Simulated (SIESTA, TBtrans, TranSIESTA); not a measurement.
# CO in line between two Si chains (relaxed at zero bias, lead layers held): electron transport, part 3 of 5

How does CO in line between two Si chains (relaxed at zero bias, lead layers held) carry current as the voltage rises? The current runs along the third cell vector; the first and last atoms are layers of the leads.

SIESTA 5.4.2, TranSIESTA 5.4.2 and TBtrans 5.4.2; PBEsol, numerical atomic orbitals (DZP), PseudoDojo norm-conserving files converted to PSML; Green functions with half-infinite leads (the session's first sound run).

So far, transmission at the Fermi level: step 5 (transmission at zero bias, case first run) 1.51. Also open channels of the lead: step 5 3.00.

## Step 6: The open system under bias, bias 0.1 V

This step: PBEsol, numerical atomic orbitals (DZP), PseudoDojo norm-conserving files converted to PSML; open system by non-equilibrium Green functions (TranSIESTA 5.4.2).

The lower lead's level is set to +0.05 eV and the upper one's to -0.05 eV. The run starts from the density of the voltage before, since a large jump in bias often fails to converge.

The input, DEV.fdf:

```
SystemLabel DEV
NumberOfAtoms 14
NumberOfSpecies 3
%block ChemicalSpeciesLabel
  1 14 Si
  2 6 C
  3 8 O
%endblock ChemicalSpeciesLabel
LatticeConstant 1.0 Ang
%block LatticeVectors
  9.000000 0.000000 0.000000
  0.000000 9.000000 0.000000
  0.000000 0.000000 28.612900
%endblock LatticeVectors
AtomicCoordinatesFormat Ang
%block AtomicCoordinatesAndAtomicSpecies
  4.500000 4.500000 1.100000 1
  4.500000 4.500000 3.300000 1
  4.500000 4.500000 5.500000 1
  4.500000 4.500000 7.700000 1
  4.500000 4.500000 9.790462 1
  4.500000 4.500000 11.898989 1
  4.500000 4.500000 13.531720 2
  4.500000 4.500000 14.783040 3
  4.500000 4.500000 16.473397 1
  4.500000 4.500000 18.746381 1
  4.500000 4.500000 20.912900 1
  4.500000 4.500000 23.112900 1
  4.500000 4.500000 25.312900 1
  4.500000 4.500000 27.512900 1
%endblock AtomicCoordinatesAndAtomicSpecies
XC.Functional GGA
XC.Authors PBEsol
PAO.BasisSize DZP
PAO.EnergyShift 0.01 Ry
PAO.SplitNorm 0.15
Mesh.Cutoff 300 Ry
ElectronicTemperature 300 K
Spin non-polarized
MaxSCFIterations 120
SCF.MustConverge true
SCF.DM.Tolerance 0.002
SCF.H.Tolerance 0.03 eV
TS.SCF.DM.Tolerance 0.0001
TS.SCF.H.Tolerance 3.675e-04 Ry
SCF.Mixer.Method Pulay
SCF.Mixer.Weight 0.1
SCF.Mixer.History 4
WriteMullikenPop 1
%block kgrid.MonkhorstPack
  1 0 0 0.0
  0 1 0 0.0
  0 0 6 0.0
%endblock kgrid.MonkhorstPack
%block TS.Elecs
  Left
  Right
%endblock TS.Elecs
%block TS.Elec.Left
  HS ELEC.TSHS
  DM-init bulk
  chemical-potential Left
  semi-inf-direction -A3
  electrode-position 1
  bulk true
  Eta 0.0001 eV
  Out-of-core true
  tbt.Out-of-core false
%endblock TS.Elec.Left
%block TS.Elec.Right
  HS ELEC.TSHS
  DM-init bulk
  chemical-potential Right
  semi-inf-direction +A3
  electrode-position end -1
  bulk true
  Eta 0.0001 eV
  Out-of-core true
  tbt.Out-of-core false
%endblock TS.Elec.Right
%block TS.ChemPots
  Left
  Right
%endblock TS.ChemPots
%block TS.ChemPot.Left
  mu V/2
  contour.eq
    begin
      C-Left
      T-Left
    end
%endblock TS.ChemPot.Left
%block TS.Contour.C-Left
  part circle
  from -40.0 eV + V/2 to -10 kT + V/2
  points 25
  method g-legendre
%endblock TS.Contour.C-Left
%block TS.Contour.T-Left
  part tail
  from prev to inf
  points 10
  method g-fermi
%endblock TS.Contour.T-Left
%block TS.ChemPot.Right
  mu -V/2
  contour.eq
    begin
      C-Right
      T-Right
    end
%endblock TS.ChemPot.Right
%block TS.Contour.C-Right
  part circle
  from -40.0 eV - V/2 to -10 kT - V/2
  points 25
  method g-legendre
%endblock TS.Contour.C-Right
%block TS.Contour.T-Right
  part tail
  from prev to inf
  points 10
  method g-fermi
%endblock TS.Contour.T-Right
TS.Elecs.Neglect.Principal true
TS.Contours.Eq.Pole 2.5 eV
%block TS.Contours.nEq
  neq
%endblock TS.Contours.nEq
%block TS.Contour.nEq.neq
  part line
  from -|V|/2 - 5 kT to |V|/2 + 5 kT
  delta 0.02 eV
  method mid-rule
%endblock TS.Contour.nEq.neq
SaveElectrostaticPotential true
DM.UseSaveDM true
SolutionMethod transiesta
TS.Voltage 0.1 eV
TS.SCF.dQ.Converge false
TS.Contours.nEq.Eta 0.005 eV
```

Started as:

```
> OMP_NUM_THREADS=1 mpirun -n 4 siesta DEV.fdf > main.scf0.1.out
```

The program printed:

```text
[set-up: chosen lines alone; mixer, timer, moment and ruler lines and repeats of a warning are left out throughout]
                           *  WELCOME TO SIESTA  *
reinit: Reading from file DEV.fdf
reinit: System Label: DEV
# WARNING: This information might be incomplete!
siesta: System type = chain
initatomlists: Number of atoms, orbitals, and projectors:     14   182   237
redata: Spin configuration                          = none
redata: Mesh Cutoff                                 =   300.0000 Ry
redata: Max. number of SCF Iter                     =      120
Total number of electrons:    58.000000
siesta: k-grid: Number of k-points = 4
ts: Voltage                                         =    0.1000 Volts
ts: Electronic temperature                          =  300.000000 K
ts: Solution method                                 =    BTD
ts:           >> Electrodes <<
ts: >> Left
ts:   Semi-infinite direction for electrode         = negative wrt. E3
ts:   Chemical shift                                =    0.050000 eV
ts:   Electronic temperature                        =  300.000000 K
ts:   Bulk H, S in electrode region                 =    T
ts: >> Right
ts:   Semi-infinite direction for electrode         = positive wrt. E3
ts:   Chemical shift                                =   -0.050000 eV
ts:   Electronic temperature                        =  300.000000 K
ts:   Bulk H, S in electrode region                 =    T
ts:            >> Residual contour <<
ts:    Number of poles                              =   16
ts:    Number of poles                              =   16
ts:          >> Equilibrium contour <<
ts:         >> non-Equilibrium contour <<
 Left principal cell is perfect!
 Right principal cell is perfect!
Attempting to read DM, EDM from TSDE file... Succeeded...
                     *  WELCOME TO TRANSIESTA  *
InitMesh: MESH = 96 x 96 x 300 = 2764800
InitMesh: Mesh cutoff (required, used) =   300.000   303.823 Ry
[...]
transiesta: Charge distribution, target =     58.00000
Total charge                  [Q]  :     58.01155
Device                        [D]  :     24.57011
Left                          [E1] :    14.64289
Left                 / device [C1] :     1.43334
Right                         [E2] :    14.64289
Right                / device [C2] :     1.36520
Other                         [O]  :      1.35711
Excess charge                [dQ]  :  1.15490E-02
ts-q:         D        E1        C1        E2        C2         dQ
ts-q:    24.564    14.643     1.446    14.643     1.344 -0.297E-02
[...]
iscf     Eharris(eV)        E_KS(eV)     FreeEng(eV)     dDmax    Ef(eV) dHmax(eV)
ts-scf:    1    -2402.965858    -2403.171707    -2403.171707  0.030297 -4.785813  0.670018
ts-q:    24.608    14.643     1.407    14.643     1.405  0.632E-01
ts-scf:    2    -2403.776631    -2403.593759    -2403.593759  0.063748 -4.785813  1.315876
ts-q:    24.557    14.643     1.429    14.643     1.366 -0.513E-02
ts-scf:    3    -2402.709298    -2403.207656    -2403.207656  0.040695 -4.785813  0.106366
ts-q:    24.573    14.643     1.431    14.643     1.368  0.144E-01
ts-scf:    4    -2403.481109    -2403.343612    -2403.343612  0.002323 -4.785813  0.023036
ts-q:    24.570    14.643     1.430    14.643     1.367  0.980E-02
ts-scf:    5    -2403.262297    -2403.303246    -2403.303246  0.001061 -4.785813  0.015632
ts-q:    24.571    14.643     1.430    14.643     1.368  0.116E-01
ts-scf:    6    -2403.338094    -2403.320569    -2403.320569  0.000797 -4.785813  0.006038
ts-q:    24.571    14.643     1.430    14.643     1.368  0.115E-01
ts-scf:    7    -2403.320787    -2403.320680    -2403.320680  0.000287 -4.785813  0.002492
ts-q:    24.571    14.643     1.430    14.643     1.368  0.117E-01
ts-scf:    8    -2403.324880    -2403.322777    -2403.322777  0.000103 -4.785813  0.003464
ts-q:    24.571    14.643     1.430    14.643     1.368  0.117E-01
ts-scf:    9    -2403.325656    -2403.324210    -2403.324210  0.000195 -4.785813  0.001455
ts-q:    24.570    14.643     1.430    14.643     1.368  0.116E-01
ts-scf:   10    -2403.324020    -2403.324119    -2403.324119  0.000043 -4.785813  0.001159
SCF Convergence by DM+H criterion
max |DM_out - DM_in|         :     0.0000426935
max |H_out - H_in|      (eV) :     0.0011588027
     Q(TS) - Q(dev)          :     0.0116449578
SCF cycle converged after 10 iterations
[...]
siesta: E_KS(eV) =            -1959.3654
[...]
Max    1.113432    constrained
[...]
Max    0.726544    constrained
[...]
transiesta: Charge distribution, target =     58.00000
Total charge                  [Q]  :     58.01164
Device                        [D]  :     24.57043
Left                          [E1] :    14.64289
Left                 / device [C1] :     1.42996
Right                         [E2] :    14.64289
Right                / device [C2] :     1.36836
Other                         [O]  :      1.35711
Excess charge                [dQ]  :  1.16450E-02
[...]
siesta: Final energy (eV):
siesta:  Band Struct. =    -580.148291
siesta:       Kinetic =     887.020373
siesta:       Hartree =    1745.112700
siesta:         Edftu =       0.000000
siesta:       Eso     =       0.000000
siesta:    Ext. field =       0.000000
siesta:         Exch. =    -573.312648
siesta:         Corr. =     -70.904832
siesta:     Bulk bias =       0.000000
siesta:   Exch.-corr. =    -644.217479
siesta:  Ion-electron =   -4278.133204
siesta:       Ion-ion =     330.852180
siesta:       Ekinion =       0.000000
siesta: D3 dispersion =       0.000000
siesta:         Total =   -1959.365430
ts:         E-dN  =      -0.149659
ts:     Band Stru =    -315.825159
ts:       Kinetic =     582.638419
ts:      Ion-elec =   -4417.709939
ts:         Total =   -2403.324119
siesta:         Fermi =      -4.785813
siesta: Atomic forces (eV/Ang):
siesta:      1    0.000000   -0.000000   -0.076597
siesta:      2   -0.000000    0.000000   -0.027742
siesta:      3   -0.000000   -0.000000   -0.146355
siesta:      4   -0.000000    0.000000    0.036724
siesta:      5    0.000000   -0.000000   -0.726544
siesta:      6   -0.000000    0.000000   -0.111235
siesta:      7   -0.000000    0.000000   -0.159443
siesta:      8    0.000000    0.000000    0.292375
siesta:      9    0.000000   -0.000000    0.009002
siesta:     10   -0.000000    0.000000   -0.204739
siesta:     11    0.000000   -0.000000    1.113432
siesta:     12   -0.000000    0.000000    0.049763
siesta:     13    0.000000   -0.000000    0.006320
siesta:     14   -0.000000    0.000000   -0.071222
siesta: ----------------------------------------
siesta:    Tot   -0.000000   -0.000000   -0.016262
[...]
WARNING: BASIS_ENTHALPY and BASIS_HARRIS_ENTHALPY files are deprecated. They will be removed in future releases.
[...]
Mulliken Atomic Populations:
Atom #   charge [q] valence [e]  Species
     1    -0.000000    4.000000  Si
     2     0.000001    3.999999  Si
     3     0.001547    3.998453  Si
     4    -0.037974    4.037974  Si
     5    -0.018504    4.018504  Si
     6    -0.215032    4.215032  Si
     7     0.003150    3.996850  C
     8     0.223519    5.776481  O
     9     0.089743    3.910257  Si
    10    -0.052467    4.052467  Si
    11    -0.005954    4.005954  Si
    12     0.000327    3.999673  Si
    13    -0.000000    4.000000  Si
    14     0.000000    4.000000  Si
--------------------
 Total    -0.011645
[...]
dhscf: Vacuum level (max, mean) =    0.036069   -0.119568 eV
[...]
Job completed
Job completed
```

It took 9.9 s on 4 MPI ranks of Arm Neoverse V2, shared host; peak memory 1.1 GiB.

Numbers from this step:

| Quantity | Value |
| --- | --- |
| excess charge of the open region | 0.0116 e |

Electrostatic, mean over the points within 1.5 Å of the atoms' projections. The potential energy less that at 0 V, bias 0.1 V by z:

z (Å), potential energy less that at 0 V, bias 0.1 V (eV) and a bar from the least value:
```
        0     0.0500 ##############################
        1     0.0481 #############################
        2     0.0463 #############################
        3     0.0446 ############################
        4     0.0432 ############################
        5     0.0423 ############################
        6     0.0429 ############################
        7     0.0470 #############################
        8     0.0468 #############################
        9     0.0388 ###########################
       10     0.0346 #########################
       11     0.0182 ####################
       12     0.0066 #################
       13     0.0129 ###################
       14     0.0065 #################
       15    -0.0068 #############
       16    -0.0168 ##########
       17    -0.0255 #######
       18    -0.0390 ###
       19    -0.0263 #######
       20    -0.0431 ##
       21    -0.0495 
       22    -0.0432 ##
       23    -0.0418 ##
       24    -0.0424 ##
       25    -0.0438 ##
       26    -0.0455 #
       27    -0.0473 #
       28    -0.0492
```

The open region is not held to a fixed charge; it ends 0.012 electron over neutrality, which is small. Over a third of the bias falls in the electrode layers or within 2 Å of them; a longer scattering region was not tried.

## Step 7: Transmission and current under bias, bias 0.1 V

This step: PBEsol, numerical atomic orbitals (DZP), PseudoDojo norm-conserving files converted to PSML; open system by non-equilibrium Green functions (TBtrans 5.4.2).

The transmission is formed anew from the Hamiltonian under bias, and the current is its integral weighted by the difference of the leads' Fermi functions.

The input, TBT.fdf:

```
TS.Voltage 0.1 eV
%block TBT.k
  1 0 0 0.0
  0 1 0 0.0
  0 0 1 0.0
%endblock TBT.k
%block TBT.Contour.line
  from -2.0125 eV to 2.0125 eV
  delta 0.025 eV
  method mid-rule
%endblock TBT.Contour.line
TBT.T.Bulk true
TBT.DOS.Gf true
TBT.T.Eig 3
TBT.Elecs.Eta 0.0001 eV
TBT.DOS.A true
TBT.Current.Orb true
%include DEV.fdf
```

Started as:

```
> OMP_NUM_THREADS=1 mpirun -n 4 tbtrans TBT.fdf > main.tbt0.1.out
```

The program printed:

```text
[set-up: chosen lines alone; mixer, timer, moment and ruler lines and repeats of a warning are left out throughout]
                           *  WELCOME TO TBtrans  *
reinit: Reading from file TBT.fdf
reinit: System Label: DEV
tbt: Number of transport k-points = 1
tbt: Electronic temperature (reference)             =  300.0000 K
tbt: Voltage                                        =    0.1000 Volts
tbt:           >> Electrodes <<
tbt: >> Left
tbt:   Chemical shift                               =    0.050000 eV
tbt:   Electronic temperature                       =  300.000000 K
tbt:   Electrode self-energy imaginary Eta          =  0.1000E-03 eV
tbt: >> Right
tbt:   Chemical shift                               =   -0.050000 eV
tbt:   Electronic temperature                       =  300.000000 K
tbt:   Electrode self-energy imaginary Eta          =  0.1000E-03 eV
ts:              >> TBtrans contour <<
 Left principal cell is perfect!
 Right principal cell is perfect!
Region (6): [A]-device
  [ 5 -- 10 ]
  [ 1 -- 4 ]
  [ 5 -- 9 ]
  [ 11 -- 14 ]
  [ 6 -- 10 ]
Region (2): [TRI] device region
tbt: [memory] sum of electrode and sparse: 832.188 kB
tbt: Estimated file size of DEV.TBT.nc: 3.605 MB
[...]
Currents (ensure entire Fermi function window):
Left -> Right, V [V] / I [A]: 0.100000     V / 0.589751E-05 A
Left -> Right, V [V] / P [W]: 0.100000     V / -.295086E-06 W
```

Run time: 1.2 s. Hardware: 4 MPI ranks; peak memory 0.19 GiB.

Numbers from this step:

```yaml
transmission_at_the_fermi_level: 1.523
current: 1.18e-5 A, both spins
```

One spin; bias 0.1 V; set to 0 where a lead has no channel. Transmission against energy, zero at the mean Fermi level:

```csv
energy (eV),transmission
-2.000,0
-1.800,0
-1.600,0
-1.400,0
-1.200,0.317
-1.000,0.771
-0.800,1.15
-0.600,1.37
-0.400,1.47
-0.200,1.51
-0.025,1.52
0.000,1.52
0.200,1.51
0.400,1.47
0.600,1.42
0.800,1.36
1.000,1.30
1.200,1.23
1.400,1.17
1.600,1.11
1.800,1.06
2.000,1.01
```

The current is 11.8 μA for both spins, so I/V is 1.52 G0. TBtrans prints one spin, half of that. By hand: Landauer's sum over the window from -0.05 to 0.05 eV: T at five even points is 1.52, 1.52, 1.52, 1.52, 1.52, Simpson's rule gives a mean of 1.52, and I ≈ 77.48 µS × 1.52 × 0.1 V = 11.8 μA, with sharp Fermi edges.

## Step 8: Self-consistent junction under bias, bias 0.2 V

This step: PBEsol, numerical atomic orbitals (DZP), PseudoDojo norm-conserving files converted to PSML; open system by non-equilibrium Green functions (TranSIESTA 5.4.2).

The bias moves on to 0.2 V from the last converged density.

DEV.fdf: that of step 6 with these lines changed.

```diff
@@ -138,3 +138,3 @@
 SolutionMethod transiesta
-TS.Voltage 0.1 eV
+TS.Voltage 0.2 eV
 TS.SCF.dQ.Converge false
```

Started as:

```
> OMP_NUM_THREADS=1 mpirun -n 4 siesta DEV.fdf > main.scf0.2.out
```

The program printed:

```text
[...]
initatomlists: Number of atoms, orbitals, and projectors:     14   182   237
siesta: k-grid: Number of k-points = 4
ts: Voltage                                         =    0.2000 Volts
Attempting to read DM, EDM from TSDE file... Succeeded...
InitMesh: MESH = 96 x 96 x 300 = 2764800
[...]
iscf     Eharris(eV)        E_KS(eV)     FreeEng(eV)     dDmax    Ef(eV) dHmax(eV)
[...]
ts-scf:    5    -2403.238296    -2403.281889    -2403.281889  0.001089 -4.785813  0.017426
ts-q:    24.571    14.643     1.426    14.643     1.371  0.116E-01
[...]
ts-q:    24.571    14.643     1.426    14.643     1.371  0.116E-01
ts-scf:    8    -2403.306745    -2403.304331    -2403.304331  0.000095 -4.785813  0.002842
[...]
SCF Convergence by DM+H criterion
max |DM_out - DM_in|         :     0.0000947587
max |H_out - H_in|      (eV) :     0.0028424336
     Q(TS) - Q(dev)          :     0.0116367312
SCF cycle converged after 8 iterations
Total charge                  [Q]  :     58.01164
Excess charge                [dQ]  :  1.16367E-02
siesta:         Total =   -1959.345642
siesta:         Fermi =      -4.785813
dhscf: Vacuum level (max, mean) =    0.073347   -0.120310 eV
Job completed
```

Run time: 8.8 s. Hardware: 4 MPI ranks; peak memory 1.1 GiB.

Electrostatic, mean over the points within 1.5 Å of the atoms' projections. Table of potential energy less that at 0 V, bias 0.2 V by z:

```csv
z (Å),"potential energy less that at 0 V, bias 0.2 V (eV)"
0,0.100
1,0.0964
2,0.0929
3,0.0896
4,0.0868
5,0.0851
6,0.0864
7,0.0947
8,0.0948
9,0.0790
10,0.0703
11,0.0368
12,0.0138
13,0.0259
14,0.0129
15,-0.0143
16,-0.0349
17,-0.0507
18,-0.0775
19,-0.0550
20,-0.0878
21,-0.100
22,-0.0876
23,-0.0844
24,-0.0854
25,-0.0880
26,-0.0913
27,-0.0948
28,-0.0985
```

The open region is not held to a fixed charge; it ends 0.012 electron over neutrality, which is small. Over a third of the bias falls in the electrode layers or within 2 Å of them; a longer scattering region was not tried.

## Step 9: Transmission and current under bias, bias 0.2 V

This step: PBEsol, numerical atomic orbitals (DZP), PseudoDojo norm-conserving files converted to PSML; open system by non-equilibrium Green functions (TBtrans 5.4.2).

TBT.fdf: that of step 7 with these lines changed.

```diff
@@ -1,2 +1,2 @@
-TS.Voltage 0.1 eV
+TS.Voltage 0.2 eV
 %block TBT.k
```

Started as:

```
> OMP_NUM_THREADS=1 mpirun -n 4 tbtrans TBT.fdf > main.tbt0.2.out
```

The program printed:

```text
[set-up: chosen lines alone; mixer, timer, moment and ruler lines and repeats of a warning are left out throughout]
                           *  WELCOME TO TBtrans  *
reinit: Reading from file TBT.fdf
reinit: System Label: DEV
tbt: Number of transport k-points = 1
tbt: Electronic temperature (reference)             =  300.0000 K
tbt: Voltage                                        =    0.2000 Volts
tbt:           >> Electrodes <<
tbt: >> Left
tbt:   Chemical shift                               =    0.100000 eV
tbt:   Electronic temperature                       =  300.000000 K
[...]
tbt:   Electronic temperature                       =  300.000000 K
tbt:   Electrode self-energy imaginary Eta          =  0.1000E-03 eV
ts:              >> TBtrans contour <<
 Left principal cell is perfect!
 Right principal cell is perfect!
Region (6): [A]-device
  [ 5 -- 10 ]
  [ 1 -- 4 ]
  [ 5 -- 9 ]
  [ 11 -- 14 ]
  [ 6 -- 10 ]
Region (2): [TRI] device region
tbt: [memory] sum of electrode and sparse: 832.188 kB
tbt: Estimated file size of DEV.TBT.nc: 3.605 MB
[...]
Currents (ensure entire Fermi function window):
Left -> Right, V [V] / I [A]: 0.200000     V / 0.119157E-04 A
Left -> Right, V [V] / P [W]: 0.200000     V / -.119346E-05 W
```

It took 1.2 s on 4 MPI ranks; peak memory 0.19 GiB.

One spin; bias 0.2 V; set to 0 where a lead has no channel. The transmission by energy, zero at the mean Fermi level:

```csv
energy (eV),transmission
-2.000,0
-1.800,0
-1.600,0
-1.400,0
-1.200,0.227
-1.000,0.748
-0.800,1.14
-0.600,1.38
-0.400,1.49
-0.200,1.53
-0.075,1.54
0.000,1.54
0.200,1.52
0.400,1.48
0.600,1.42
0.800,1.36
1.000,1.29
1.200,1.23
1.400,1.17
1.600,1.11
1.800,1.06
2.000,1.01
```

The current is 23.8 μA for both spins, so I/V is 1.54 G0. TBtrans prints one spin, half of that.

(Part 3 of 5 ends here.)

[Logs are printed without paths, hosts, clocks, repeated set-up lines and the standing remarks that a program may print on its own settings, such as how far it seeks lower states.]

[Hosts, paths, dates, database ids (printed as entryN), source tags and the programs' standing remarks are cut or masked in the printed files.]

[The hand estimate by Mott's formula is printed only where it lies within 25 % of the full integral.]
